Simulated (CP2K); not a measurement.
Cyanocyclopropane has these distinct C atoms: C2 (bonded to C and N), C3 (bonded to 3 C and H) and C4 (bonded to 2 C and 2 H).

```xyz
10

N     2.8002   -0.3582   -0.0798
C     1.6824   -0.2242    0.2251
C     0.3040   -0.0571    0.5896
C    -0.7821   -0.6469   -0.3046
C    -0.5893    0.8401   -0.2612
H     0.1196   -0.0630    1.6637
H    -0.4500   -1.1812   -1.1919
H    -1.6432   -1.0785    0.2017
H    -0.1265    1.3224   -1.1194
H    -1.3151    1.4466    0.2768
```

Their partial C K spectra (CP2K XAS_TDP, all-electron GAPW, PBEh(45%), aug-cc-pVDZ, TDA, GW2X-corrected core level, no relativity) are given in random order, each times the number of alike atoms.

Gaussian full width 0.5 eV, oscillator strength per eV, alike atoms added, rows of zeros left out:

```
E (eV)  curve 1  curve 2  curve 3
288.50    0.005    0.000    0.000
288.75    0.055    0.000    0.000
289.00    0.163    0.000    0.000
289.25    0.152    0.000    0.000
289.50    0.044    0.001    0.000
289.75    0.004    0.014    0.000
290.00    0.000    0.087    0.001
290.25    0.000    0.152    0.008
290.50    0.000    0.100    0.034
290.75    0.000    0.068    0.039
291.00    0.000    0.050    0.012
291.25    0.000    0.020    0.003
291.50    0.001    0.019    0.012
291.75    0.002    0.016    0.025
292.00    0.001    0.015    0.022
292.25    0.001    0.016    0.013
292.50    0.004    0.035    0.005
292.75    0.008    0.054    0.015
293.00    0.004    0.054    0.048
293.25    0.002    0.046    0.049
293.50    0.006    0.035    0.035
293.75    0.007    0.033    0.030
294.00    0.005    0.036    0.021
294.25    0.009    0.027    0.021
294.50    0.016    0.018    0.015
294.75    0.011    0.019    0.011
295.00    0.003    0.037    0.016
295.25    0.002    0.059    0.015
295.50    0.005    0.042    0.021
295.75    0.006    0.022    0.045
296.00    0.005    0.018    0.047
296.25    0.007    0.029    0.018
296.50    0.008    0.028    0.018
296.75    0.008    0.013    0.037
297.00    0.005    0.008    0.021
297.25    0.005    0.006    0.007
297.50    0.006    0.003    0.014
297.75    0.007    0.005    0.018
298.00    0.005    0.008    0.022
```

Which curve belongs to which atom?

Curve 1: C2 (bonded to C and N), leading line at 289.02 eV (f = 0.052 an atom), ionisation energy 293.71 eV, term value 4.69 eV. Curve 2: C4 (bonded to 2 C and 2 H), leading line at 290.20 eV (f = 0.033 an atom), ionisation energy 292.82 eV, term value 2.62 eV. Curve 3: C3 (bonded to 3 C and H), leading line at 290.58 eV (f = 0.010 an atom), ionisation energy 293.32 eV, term value 2.74 eV. The leading line of an atom is its first one with 35 % of the strongest within 2.5 eV of its lowest line over the strength cut. A line lies at the core ionisation energy, which rises as an atom loses charge to its neighbours or to a π system, less the term value, which is large for a low π* or σ* orbital with weight on that atom.

Run time: 27 s on 2 threads of Arm Neoverse V1, shared host (CP2K, core-level spectrum, PBEh(45%), all-electron, C4H5N, 10 atoms, basis aug-cc-pVDZ).

[Banner, clock and machine lines of the logs are left out without a mark of their own.]

[Logs are printed without paths, hosts, clocks, repeated set-up lines and the standing remarks that a program may print on its own settings, such as how far it seeks lower states.]

[Hosts, paths, dates, database ids (printed as entryN), source tags and the programs' standing remarks are cut or masked in the printed files.]
